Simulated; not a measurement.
## Simulated STM of Rh(110)-(2x1)-Ce surface alloy

Wanted: filled- and empty-state images of Rh(110)-(2x1)-Ce surface alloy.

Program: an electronic-structure code. Level of theory: plane-wave DFT, LDA, built-in PAW, in the first sound run; inputs show where later runs differ. Results are calculated unless marked as measured.

### 1. The structure

The cell holds 10 atoms: 9 Rh and 1 Ce. Cell: a = 3.800 Å, b = 5.374 Å, c = 23.666 Å, α = 90.0°, β = 90.0°, γ = 90.0°. Vacuum lies along c.

### 2. Relaxing the slab

The structure is relaxed first, because levels and dipoles at a surface follow the positions of the outer atoms.

Contents of input.yaml:

```yaml
crystal:
  lattice:
    - [3.8, 0.0, 0.0]
    - [0.0, 5.374011537, 0.0]
    - [0.0, 0.0, 23.666011537]
  atoms:
    - { symbol: Rh, position: [0.0, 0.0, 0.3591648718] }
    - { symbol: Rh, position: [0.0, 0.5, 0.3591648718] }
    - { symbol: Rh, position: [0.5, 0.25, 0.4159341708] }
    - { symbol: Rh, position: [0.5, 0.75, 0.4159341708] }
    - { symbol: Rh, position: [0.0, 0.0, 0.4727034697] }
    - { symbol: Rh, position: [0.0, 0.5, 0.4727034697] }
    - { symbol: Rh, position: [0.5, 0.25, 0.5294727687] }
    - { symbol: Rh, position: [0.5, 0.75, 0.5294727687] }
    - { symbol: Rh, position: [0.0, 0.0, 0.5862420677] }
    - { symbol: Ce, position: [0.0, 0.5, 0.6408351282] }
kpoints:
  mp_grid: { grid: [7, 5, 1] }
hamiltonian:
  xc: lda
scf:
  occupations: { method: fermi_dirac, width: 0.1 }
  convergence: { dr2_threshold: 1.0e-08 }
efield:
  axis: 3
  dipole_correction: true
  ramp_position: 0.97
  ramp_width: 0.06
relax:
  f_tol: 0.015
  max_steps: 90
  constraints: [{ sites: [0, 1, 2, 3] }]
output:
  write_potential: true
  write_density: true
  volumetric_format: npy
```

Launch:

```
$ dft run input.yaml --threads 4 --pin off --max-ram 6144MiB --backend cpu --events-out ev --progress --plain --runs-dir out
```

Planned after this: images and spectra; the same run with other settings; varying the input. Settings of the main run: cutoff 420 eV, 16×12×1 k-mesh, Fermi-Dirac occupations, smearing width 0.05 eV, surface Rh(110)-(2x1)-Ce surface alloy, biases (-0.05, -0.4, -1.2, 0.05, 0.4, 1.2) V, heights (3.5) Å, PAW set soft 2.

In doubt: a part-filled 4f shell, where there is one, can sit in one of many states (in some of the runs), so energies may not be the lowest and differences between runs may mislead.

**Question.** What will these runs give for the empty states, sample bias +0.4 V, setpoint the mean density at 3.5 Å?

An odd count of 165 valence electrons without spin polarisation leaves states at the Fermi level. The bright spots lie over a site between the upper atoms or, by bias and height, over Ce or, by bias and height, over Rh in the filled states and over a site between the upper atoms or, by bias and height, over Rh or, by bias and height, over a point to the side of Ce in the empty states, with corrugations from 0.10 to 0.39 Å. Between 3 and 5 Å the density falls as exp(−2κz) with κ from 0.82 to 0.97 Å⁻¹, so the current drops by a factor of 5.2 to 7.0 per ångström.

| Property | Result |
| --- | --- |
| work function | 3.15 eV |
| filled states, sample bias -0.05 V, setpoint the mean density at 3.5 Å | corrugation 0.27 Å, highest 1.1 Å off the nearest upper atom (Ce) |
| empty states, sample bias +0.05 V, setpoint the mean density at 3.5 Å | corrugation 0.33 Å, highest 1.4 Å off the nearest upper atom (Rh) |
| empty states, sample bias +0.4 V, setpoint the mean density at 3.5 Å | corrugation 0.39 Å, highest over Rh |
| empty states, sample bias +1.2 V, setpoint the mean density at 3.5 Å | corrugation 0.21 Å, highest 0.7 Å off the nearest upper atom (Ce) |

Windows of 0.1 eV or less hold few states of the mesh, so their images are sensitive to sampling. The Tersoff-Hamann model takes an s-wave tip and leaves out forces between tip and sample. The in-plane cell was held at the value typed in, not relaxed. The main runs have no spin polarisation; a magnetic state could lie lower and would change these results. Spin-orbit coupling is left out, which matters for the bands of elements this heavy.

Measured cost of this study's runs, whether or not they are used above (CeRh9, 10 atoms, cutoff 420 eV), all on 4 threads of Arm Neoverse V1, shared host:

| run | level | k-mesh | wall time |
| --- | --- | --- | --- |
| relaxation of atoms | LDA | 7×5×1 | 3.4 min |
| SCF and DOS | LDA | 16×12×1 | 6.1 min |
| SCF (altered settings) | LDA | 4×3×1 | 16 s |
| SCF (altered settings) | RPBE, spin-polarised | 16×12×1 | 13 min |

[Logs are printed without paths, hosts, clocks, repeated set-up lines and the standing remarks that a program may print on its own settings, such as how far it seeks lower states.]

[Hosts, paths, dates, database ids (printed as entryN), source tags and the programs' standing remarks are cut or masked in the printed files.]
